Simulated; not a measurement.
# Simulated STM of Ir(100)-(2x1)-Mn, hollow site

Wanted: filled- and empty-state images of Ir(100)-(2x1)-Mn, hollow site.

Program: an electronic-structure code. Level of theory: plane-wave DFT, PBEsol, built-in PAW, in the first sound run; inputs show where later runs differ. Results are calculated unless marked as measured.

## Step 1: The structure

The cell holds 9 atoms: 8 Ir and 1 Mn. Cell: a = 5.431 Å, b = 2.715 Å, c = 24.874 Å, α = 90.0°, β = 90.0°, γ = 90.0°. Vacuum lies along c.

## Step 2: Relaxation

The structure is relaxed first, because levels and dipoles at a surface follow the positions of the outer atoms.

input.yaml

```yaml
crystal:
  lattice:
    - [5.4305800795, 0.0, 0.0]
    - [0.0, 2.7152900398, 0.0]
    - [0.0, 0.0, 24.8735751702]
  atoms:
    - { symbol: Ir, position: [0.25, 0.5, 0.3417281168] }
    - { symbol: Ir, position: [0.75, 0.5, 0.3417281168] }
    - { symbol: Ir, position: [0.0, 0.0, 0.4189184678] }
    - { symbol: Ir, position: [0.5, 0.0, 0.4189184678] }
    - { symbol: Ir, position: [0.25, 0.5, 0.4961088189] }
    - { symbol: Ir, position: [0.75, 0.5, 0.4961088189] }
    - { symbol: Ir, position: [0.0, 0.0, 0.57329917] }
    - { symbol: Ir, position: [0.5, 0.0, 0.57329917] }
    - { symbol: Mn, position: [0.25, 0.5, 0.6582718832], spin: 3.5 }
magnetization:
  spin_polarized: true
kpoints:
  mp_grid: { grid: [5, 10, 1] }
hamiltonian:
  xc: pbesol
scf:
  occupations: { method: fermi_dirac, width: 0.1 }
  convergence: { dr2_threshold: 1.0e-08 }
efield:
  axis: 3
  dipole_correction: true
  ramp_position: 0.97
  ramp_width: 0.06
relax:
  f_tol: 0.015
  max_steps: 90
  constraints: [{ sites: [0, 1, 2, 3] }]
output:
  write_potential: true
  write_density: true
  volumetric_format: npy
```

The run is started by

```
dft run input.yaml --threads 4 --pin off --max-ram 6144MiB --backend cpu --events-out ev --progress --plain --runs-dir out
```

Numbers of over 12 decimals in the logs are rounded to 6 here.

The program printed:

```text
Engine: dft, aarch64-unknown-linux-gnu
Pseudopotentials: kind: paw
Pseudopotential: Ir, paw, valence charge 17, recommended cutoff 420 eV (normal), Ir.paw
Pseudopotential: Mn, paw, valence charge 15, recommended cutoff 420 eV (normal), Mn.paw
Functional definition: PBEsol
  exchange = pbesol_x
  correlation = pbesol_c
Crystal: 9 atoms, lattice volume = 366.776 Å³
Basis set: ecut = 420 eV, 7233 PW (Γ), exchange–correlation on 80×40×360 points (8 copies of the dense FFT grid, shifted against one another)
Bands: 93, of which v1, the nominal top of the filled ones, is band 76 counted from 1 (75 counted from 0)
Symmetry: 4 space group operations
k-points: 18 of 50
Non-local potential: Ir, projectors of the file, l = 0: 3, l = 1: 2, l = 2: 2, l = 3: 1
Non-local potential: Mn, projectors of the file, l = 0: 3, l = 1: 2, l = 2: 3, l = 3: 1
PAW form: soft (Blöchl's): semilocal exchange-correlation on the pseudo side does not see the compensation charge
PAW frozen core: Ir, regenerated for the run's functional, and the local potential with it (the file was generated under x = pbe(κ = 0.804, μ = 0.219515), c = pbe(β = 0.066725))
PAW frozen core: Mn, regenerated for the run's functional, and the local potential with it (the file was generated under x = pbe(κ = 0.804, μ = 0.219515), c = pbe(β = 0.066725))
PAW one-centre angular grid: Ir, 590 points (default); XC on 64 Gauss nodes
PAW one-centre angular grid: Mn, 590 points (default); XC on 64 Gauss nodes
Initial density: superposition of atomic densities (neutral atoms: chi_scale 0, normalization atom)
Starting moments: Σ|m| = 3.5 μB on 1 of 9 sites
Initial wavefunctions: pseudopotential atomic-orbital guess
Functional: x = pbesol(κ = 0.804, μ = 0.123457), c = pbesol(β = 0.046)
SCF iter   1: F=—  HF=-98255.936076 eV  |F-HF|=—  |Δ(HF+E_count)|=         —  Δρ=1.95e-2 (↑1.71e-2 ↓1.95e-2)  dr2=9.87e0  dr2_m=4.00e-1  M=3.882 μB ∫|m|=4.262 μB  β_m=1.00  ethr=3.10e-3  p=0.000 e·Å  D=6.26e-8 V/Å  ΔV_dip=-0.00 eV  dr2_dipole=1.21e0  V_vac-E_F(+/−)=6.76/6.76 eV  ⟨swp⟩=8.4  Hψ=14633  notcnv=0  defer=22
Mixer restart at iter 1: flushing history
efield: sawtooth ramp at fractional position 0.9700 (set: `efield.ramp_position`, or a place that a band, a saddle search or an elastic batch's reference lends), width 0.0600; the density the first Hamiltonian is built on has a dipole p = 0.000 e·Å; the dipole correction subtracts the counter field D = 6.26e-8 V/Å, which shifts the + side's vacuum level by -0.00 eV against the − side's; the planar-averaged density in the ramp window peaks in size at 8.1e-7 e/Å³
preconditioner: auto → LDOS  [metal: Δε(μ)=0.022 eV  Ē_g=6.204 eV  σ=0.100 eV  W_gap=0.05  n_scr=64 (ndim 8)  ℏωp=17.2 eV  f_vac=0.567  D(μ)=10.28/eV (n_scr^D=46)]
spin=Collinear: LDOS preconditioning applied to the charge; magnetization (m = ρ↑ − ρ↓) channel mixes plain (no charge-response kernel on spin).
SCF iter   2: F=—  HF=-98254.718564 eV  |F-HF|=—  |Δ(HF+E_count)|=    1.22e0  Δρ=9.23e-3 (↑8.23e-3 ↓9.23e-3)  dr2=2.96e0  dr2_m=1.25e-2  M=4.003 μB ∫|m|=4.555 μB  β_m=0.40  ethr=3.10e-3  p=0.083 e·Å  D=4.11e-2 V/Å  ΔV_dip=-1.02 eV  dr2_dipole=3.48e-1  V_vac-E_F(+/−)=5.34/6.37 eV  ⟨swp⟩=2.9  Hψ=5494  notcnv=0  defer=68
density mixer auto → msr1: a metal under ldos (density of states about μ 2.09 of a free-electron gas's, 64 screened modes)
SCF iter   3: F=—  HF=-98254.497099 eV  |F-HF|=—  |Δ(HF+E_count)|=   2.21e-1  Δρ=5.77e-3 (↑5.77e-3 ↓3.80e-3)  dr2=2.30e-1  dr2_m=4.16e-2  M=4.187 μB ∫|m|=4.820 μB  β_m=0.58  ethr=1.96e-3  p=0.175 e·Å  D=8.64e-2 V/Å  ΔV_dip=-2.15 eV  dr2_dipole=4.41e-3  V_vac-E_F(+/−)=3.84/5.99 eV  ⟨swp⟩=3.5  Hψ=5057  notcnv=0  defer=71
SCF iter   4: F=—  HF=-98254.665267 eV  |F-HF|=—  |Δ(HF+E_count)|=         —  Δρ=2.48e-3 (↑1.92e-3 ↓2.48e-3)  dr2=5.30e-2  dr2_m=1.13e-2  M=4.352 μB ∫|m|=4.946 μB  β_m=0.58  ethr=1.52e-4  p=0.168 e·Å  D=8.28e-2 V/Å  ΔV_dip=-2.06 eV  dr2_dipole=4.69e-3  V_vac-E_F(+/−)=3.72/5.78 eV  ⟨swp⟩=2.6  Hψ=6297  notcnv=0  defer=67
SCF iter   5: F=—  HF=-98254.665664 eV  |F-HF|=—  |Δ(HF+E_count)|=   3.97e-4  Δρ=7.11e-4 (↑4.43e-4 ↓7.11e-4)  dr2=3.76e-3  dr2_m=6.39e-4  M=4.368 μB ∫|m|=4.961 μB  β_m=0.64  ethr=3.51e-5  p=0.174 e·Å  D=8.56e-2 V/Å  ΔV_dip=-2.13 eV  dr2_dipole=1.04e-5  V_vac-E_F(+/−)=3.59/5.72 eV  ⟨swp⟩=2.0  Hψ=5981  notcnv=0  defer=69
SCF iter   6: F=—  HF=-98254.667710 eV  |F-HF|=—  |Δ(HF+E_count)|=   2.05e-3  Δρ=2.86e-4 (↑2.62e-4 ↓2.86e-4)  dr2=8.35e-4  dr2_m=1.50e-4  M=4.381 μB ∫|m|=4.971 μB  β_m=0.68  ethr=2.49e-6  p=0.169 e·Å  D=8.34e-2 V/Å  ΔV_dip=-2.07 eV  dr2_dipole=8.74e-5  V_vac-E_F(+/−)=3.61/5.68 eV  ⟨swp⟩=2.9  Hψ=6414  notcnv=0  defer=69
SCF iter   7: F=—  HF=-98254.668165 eV  |F-HF|=—  |Δ(HF+E_count)|=   4.55e-4  Δρ=1.76e-4 (↑1.04e-4 ↓1.76e-4)  dr2=3.04e-4  dr2_m=3.84e-5  M=4.391 μB ∫|m|=4.976 μB  β_m=0.63  ethr=5.53e-7  p=0.165 e·Å  D=8.13e-2 V/Å  ΔV_dip=-2.02 eV  dr2_dipole=6.49e-6  V_vac-E_F(+/−)=3.65/5.67 eV  ⟨swp⟩=2.6  Hψ=6375  notcnv=0  defer=68
SCF iter   8: F=—  HF=-98254.668175 eV  |F-HF|=—  |Δ(HF+E_count)|=   1.02e-5  Δρ=7.45e-5 (↑6.16e-5 ↓7.45e-5)  dr2=3.01e-5  dr2_m=1.02e-5  M=4.395 μB ∫|m|=4.979 μB  β_m=0.77  ethr=2.01e-7  p=0.163 e·Å  D=8.02e-2 V/Å  ΔV_dip=-2.00 eV  dr2_dipole=3.93e-7  V_vac-E_F(+/−)=3.67/5.66 eV  ⟨swp⟩=2.7  Hψ=5664  notcnv=0  defer=68
SCF iter   9: F=—  HF=-98254.668200 eV  |F-HF|=—  |Δ(HF+E_count)|=   2.44e-5  Δρ=3.76e-5 (↑2.19e-5 ↓3.76e-5)  dr2=1.38e-5  dr2_m=1.66e-6  M=4.397 μB ∫|m|=4.981 μB  β_m=0.68  ethr=1.99e-8  p=0.161 e·Å  D=7.96e-2 V/Å  ΔV_dip=-1.98 eV  dr2_dipole=2.14e-7  V_vac-E_F(+/−)=3.67/5.66 eV  ⟨swp⟩=2.9  Hψ=6268  notcnv=0  defer=68
SCF iter  10: F=—  HF=-98254.668202 eV  |F-HF|=—  |Δ(HF+E_count)|=   2.02e-6  Δρ=1.97e-5 (↑1.97e-5 ↓1.57e-5)  dr2=1.07e-6  dr2_m=9.01e-7  M=4.397 μB ∫|m|=4.981 μB  β_m=0.67  ethr=9.12e-9  p=0.161 e·Å  D=7.96e-2 V/Å  ΔV_dip=-1.98 eV  dr2_dipole=2.73e-8  V_vac-E_F(+/−)=3.68/5.66 eV  ⟨swp⟩=2.4  Hψ=5322  notcnv=0  defer=68
SCF iter  11: F=—  HF=-98254.668202 eV  |F-HF|=—  |Δ(HF+E_count)|=   7.19e-7  Δρ=7.79e-6 (↑7.79e-6 ↓6.59e-6)  dr2=1.97e-7  dr2_m=1.43e-7  M=4.397 μB ∫|m|=4.981 μB  β_m=0.83  ethr=7.10e-10  p=0.161 e·Å  D=7.96e-2 V/Å  ΔV_dip=-1.98 eV  dr2_dipole=1.91e-8  V_vac-E_F(+/−)=3.68/5.66 eV  ⟨swp⟩=2.9  Hψ=6004  notcnv=0  defer=68
[...]
preconditioner: auto → LDOS  [metal: Δε(μ)=0.009 eV  Ē_g=6.159 eV  σ=0.100 eV  W_gap=0.02  n_scr=42 (ndim 8)  ℏωp=17.2 eV  f_vac=0.589  D(μ)=9.17/eV (n_scr^D=46)]
spin=Collinear: LDOS preconditioning applied to the charge; magnetization (m = ρ↑ − ρ↓) channel mixes plain (no charge-response kernel on spin).
SCF iter   2: F=—  HF=-98255.342670 eV  |F-HF|=—  |Δ(HF+E_count)|=   4.02e-4  Δρ=7.06e-5 (↑6.97e-5 ↓7.06e-5)  dr2=1.60e-4  dr2_m=4.00e-7  M=3.792 μB ∫|m|=4.523 μB  β_m=0.33  ethr=2.72e-7  p=0.144 e·Å  D=7.09e-2 V/Å  ΔV_dip=-1.76 eV  dr2_dipole=2.73e-5  V_vac-E_F(+/−)=3.90/5.66 eV  ⟨swp⟩=1.9  Hψ=5105  notcnv=0  defer=64
density mixer auto → msr1: a metal under ldos (density of states about μ 2.07 of a free-electron gas's, 64 screened modes)
SCF iter   3: F=—  HF=-98255.342654 eV  |F-HF|=—  |Δ(HF+E_count)|=   1.54e-5  Δρ=6.22e-5 (↑4.77e-5 ↓6.22e-5)  dr2=3.82e-5  dr2_m=5.69e-6  M=3.792 μB ∫|m|=4.522 μB  β_m=0.63  ethr=1.06e-7  p=0.144 e·Å  D=7.08e-2 V/Å  ΔV_dip=-1.76 eV  dr2_dipole=3.41e-6  V_vac-E_F(+/−)=3.90/5.66 eV  ⟨swp⟩=1.5  Hψ=4021  notcnv=0  defer=64
SCF iter   4: F=—  HF=-98255.342660 eV  |F-HF|=—  |Δ(HF+E_count)|=   5.65e-6  Δρ=2.66e-5 (↑2.66e-5 ↓1.00e-5)  dr2=3.86e-6  dr2_m=8.67e-7  M=3.792 μB ∫|m|=4.523 μB  β_m=0.55  ethr=2.53e-8  p=0.143 e·Å  D=7.07e-2 V/Å  ΔV_dip=-1.76 eV  dr2_dipole=6.29e-7  V_vac-E_F(+/−)=3.90/5.66 eV  ⟨swp⟩=2.1  Hψ=5013  notcnv=0  defer=64
SCF iter   5: F=—  HF=-98255.342660 eV  |F-HF|=—  |Δ(HF+E_count)|=   4.71e-8  Δρ=4.68e-6 (↑4.68e-6 ↓3.36e-6)  dr2=6.92e-7  dr2_m=1.63e-8  M=3.792 μB ∫|m|=4.523 μB  β_m=0.56  ethr=2.55e-9  p=0.143 e·Å  D=7.07e-2 V/Å  ΔV_dip=-1.76 eV  dr2_dipole=2.62e-7  V_vac-E_F(+/−)=3.90/5.66 eV  ⟨swp⟩=2.1  Hψ=5833  notcnv=0  defer=64
SCF iter   6: F=—  HF=-98255.342660 eV  |F-HF|=—  |Δ(HF+E_count)|=   1.65e-7  Δρ=3.49e-6 (↑3.49e-6 ↓1.60e-6)  dr2=1.50e-7  dr2_m=8.63e-9  M=3.792 μB ∫|m|=4.523 μB  β_m=0.56  ethr=4.58e-10  p=0.143 e·Å  D=7.07e-2 V/Å  ΔV_dip=-1.76 eV  dr2_dipole=4.01e-8  V_vac-E_F(+/−)=3.90/5.66 eV  ⟨swp⟩=2.0  Hψ=4656  notcnv=0  defer=64
SCF iter   7: F=—  HF=-98255.342660 eV  |F-HF|=—  |Δ(HF+E_count)|=   1.44e-7  Δρ=9.54e-7 (↑9.54e-7 ↓4.91e-7)  dr2=5.75e-9  dr2_m=1.15e-9  M=3.792 μB ∫|m|=4.523 μB  β_m=0.61  ethr=9.90e-11  p=0.143 e·Å  D=7.07e-2 V/Å  ΔV_dip=-1.76 eV  dr2_dipole=1.33e-9  V_vac-E_F(+/−)=3.90/5.66 eV  ⟨swp⟩=2.1  Hψ=5495  notcnv=0  defer=64
SCF iter   8: F=—  HF=-98255.342660 eV  |F-HF|=—  |Δ(HF+E_count)|=   1.45e-8  Δρ=5.67e-7 (↑5.67e-7 ↓2.97e-7)  dr2=2.14e-9  dr2_m=5.03e-10  M=3.792 μB ∫|m|=4.523 μB  β_m=0.56  ethr=3.81e-12  p=0.143 e·Å  D=7.07e-2 V/Å  ΔV_dip=-1.76 eV  dr2_dipole=3.74e-10  V_vac-E_F(+/−)=3.90/5.66 eV  ⟨swp⟩=3.2  Hψ=6214  notcnv=0  defer=64
SCF iter   9: F=-98255.342660 eV  HF=-98255.342660 eV  |F-HF|=1.31e-9  |Δ(HF+E_count)|=   5.12e-9  Δρ=2.12e-7 (↑1.42e-7 ↓2.12e-7)  dr2=4.21e-10  dr2_m=3.23e-11  M=3.792 μB ∫|m|=4.523 μB  ethr=1.42e-12  p=0.143 e·Å  D=7.07e-2 V/Å  ΔV_dip=-1.76 eV  dr2_dipole=2.90e-11  V_vac-E_F(+/−)=3.90/5.66 eV  ⟨swp⟩=6.5  Hψ=19947  notcnv=0
SCF 6 converged in 9 iterations: F = -98255.342660 eV  dr2 = 4.21e-10
relax step   6: F+E_penalty+E_count = -98255.34266037 eV  Δ(F+E_penalty+E_count) = -2.138e-4 eV  max|allowed force component| = 8.106e-3 eV/Å  Δτ_max = 0.0046 Å  (9 SCF iters, accepted)
NSCF: frozen V_eff on 18 k-points
the band table was solved once a step of the walk had ended and its energy, with any forces and stress, was formed, with the checks that follow a solve (17134 applications of the Hamiltonian). They found nothing against the state; the energy, forces and stress were not computed again (output.eigenvalues in the input reference)
WARN: The output density's exchange-correlation potential varies sharply where the density is thin. Do not read a vacuum level from v_tot or v_xc, or from such a field of the output density. On a cell that repeats whose density bears no net charge and no dipole along the vacuum's axis use v_es (v_loc + v_h of the components); under efield.dipole_correction with no amplitude use v_es + v_field, which holds any externa [...]
SCF converged after 9 iterations
Magnetization: 3.7922 μB (77.3961 up, 73.6039 down)
Absolute magnetization: 4.5367 μB (∫|ρ↑−ρ↓|, with the PAW one-centre terms)
Spin contamination: 0.8118 ħ² per cell (⟨S²⟩ above its minimum at these occupations)
Per-site moments (μB) at R_I (Å): [(-0.013915, 1.120057), (-0.070023, 1.120057), (-0.00469491, 1.112110), (-0.00469491, 1.112110), (0.026046, 1.120057), (-0.087398, 1.111856), (-0.00367951, 1.040693), (-0.00367951, 1.040693), (3.525045, 1.040693)]
Free energy (F): -98255.342660 eV
Harris-Foulkes:  -98255.342660 eV  (|F-HF|=1.31e-9)
Internal energy: -98255.032218 eV  (E = F + TS)
E sigma→0 (E₀):  -98255.187439 eV
Entropy (-TS):   -0.310442 eV (-34.494 meV/atom)
Fermi energy:    5.349447 eV
Dipole field:    D = 0.070690 V/Å  (p = 0.143284 e·Å, saw-weighted, corrected)
Work function:   Φ+ = 3.9029 eV   Φ− = 5.6612 eV
Levels:          The Fermi level and band energies are counted from a zero that moves with the ramp; work functions are not
--- Per-component energies (eV) ---
  E_band       = -3767.459949
  E_kinetic    = 5276.327446
  E_local      = -262701.042456  (includes V_loc(G=0)·N_el)
  E_nonlocal   = 859.518852
  E_hartree    = 128749.985887
  E_xc         = -2234.975106
  E_vxc        = -2529.457336  (∫ρ·V_xc dr)
  E_paw        = -73983.914737  (= ΣΔE_a)
  E_vpaw       = -2179.439615  (= ΣTr[D̂ρ^β])
  E_aug_tail   = 0.000423  (compensation charges beyond the density's cutoff)
  E_efield     = 0.005064  (sawtooth field / dipole correction)
  E_vefield    = 6.659127  (∫n·V_field dr)
  E_ewald      = 105776.770479
  E_core_change = 2.291929  (= ΣΔE_core)
  E_smearing   = -0.310442  (= −TS)
  E_closure    = 0.000000  (closes the sum)
  Σ components = -98255.342660   (vs F -98255.342660, Δ=0.00e0)
--- Forces (eV/Å), atoms counted from 1 ---
  atom   1  Ir     0.00000000     0.00000000     1.07370983
  atom   2  Ir     0.00000000     0.00000000     1.00268539
  atom   3  Ir     0.19410552     0.00000000    -1.04211125
  atom   4  Ir    -0.19410552     0.00000000    -1.04211125
  atom   5  Ir     0.00000000     0.00000000     0.00073273
  atom   6  Ir     0.00000000     0.00000000     0.00578972
  atom   7  Ir    -0.00810616     0.00000000     0.00163008
  atom   8  Ir     0.00810616     0.00000000     0.00163008
  atom   9  Mn     0.00000000     0.00000000    -0.00194860
  max |Σ_I F_I| component: 6.74e-6 eV/Å
--- Band table (eV; the first three rows and the last of 36) ---
  k-point 0 ↑: bands = [... 72 lower, 4.5278, 4.6993, 5.1089, 5.1811, 5.1970, 5.3294, 5.3421, 6.0358, ... 13 higher]
  k-point 1 ↑: bands = [... 72 lower, 4.4950, 4.5012, 4.6241, 4.8586, 5.0096, 5.4209, 5.6257, 5.7802, ... 13 higher]
  k-point 2 ↑: bands = [... 72 lower, 4.3293, 4.3540, 4.5058, 4.8525, 5.1776, 5.3667, 5.4054, 5.5136, ... 13 higher]
  k-point 17 ↓: bands = [... 72 lower, 5.7897, 6.2180, 6.2678, 6.4169, 6.5102, 6.8749, 7.0155, 7.0646, ... 13 higher]
--- Relaxed structure (6 steps of the walk, 6 accepted, 0 SCFs on fresh bases) ---
  F+E_penalty+E_count = -98255.34266037 eV   max|allowed force component| = 8.106e-3 eV/Å
  atoms:
    - { symbol: Ir, position: [0.25, 0.5, 0.341728] }
    - { symbol: Ir, position: [0.75, 0.5, 0.341728] }
    - { symbol: Ir, position: [0.0, 0.0, 0.4189184678] }
    - { symbol: Ir, position: [0.5, 0.0, 0.4189184678] }
    - { symbol: Ir, position: [0.25, 0.5, 0.496245] }
    - { symbol: Ir, position: [0.75, 0.5, 0.495010] }
    - { symbol: Ir, position: [-0.00765152, 0.0, 0.572237] }
    - { symbol: Ir, position: [0.507652, 0.0, 0.572237] }
    - { symbol: Mn, position: [0.25, 0.5, 0.636613] }
```

The job ended after 4.7 min (4 threads of Arm Neoverse V1, shared host; peak memory 1.6 GiB).

Relaxation path:

```csv
step,energy less that of the first step (eV),largest force component (eV/Å)
1,0.0000,2.1555
2,-0.4100,1.5055
3,-0.6170,0.5257
4,-0.6671,0.2033
5,-0.6742,0.0569
6,-0.6745,0.0081
```

The run keeps the 4 symmetry operations that it works with, so distortions that break them were not tested.

The atoms that moved most (Å):

```
atom      dx     dy      dz  length
 Mn9   0.000  0.000  -0.539   0.539
 Ir8   0.042  0.000  -0.026   0.049
 Ir7  -0.042  0.000  -0.026   0.049
 Ir6   0.000  0.000  -0.027   0.027
```

Numbers from this step:

* energy at zero smearing: -98255.1874 eV
* total moment: 3.792 μB
* work function, upper face: 3.903 eV
* work function, lower face: 5.661 eV
* dipole along the normal: 0.1433 e·Å
* step between the vacuum levels: -1.758 eV

Site moment by atom:

| atom | site moment (μB) |
| --- | --- |
| Ir1 | -0.01 |
| Ir2 | -0.07 |
| Ir3 | 0.00 |
| Ir4 | 0.00 |
| Ir5 | 0.03 |
| Ir6 | -0.09 |
| Ir7 | 0.00 |
| Ir8 | 0.00 |
| Mn9 | 3.53 |

The relaxation took 6 steps and lowered the energy by 0.67 eV; the largest force on the free atoms ends at 0.0081 eV/Å.

The work function of the upper face is 3.90 eV.

(Continued in part 2 of 3.)

[Logs are printed without paths, hosts, clocks, repeated set-up lines and the standing remarks that a program may print on its own settings, such as how far it seeks lower states.]

[Hosts, paths, dates, database ids (printed as entryN), source tags and the programs' standing remarks are cut or masked in the printed files.]
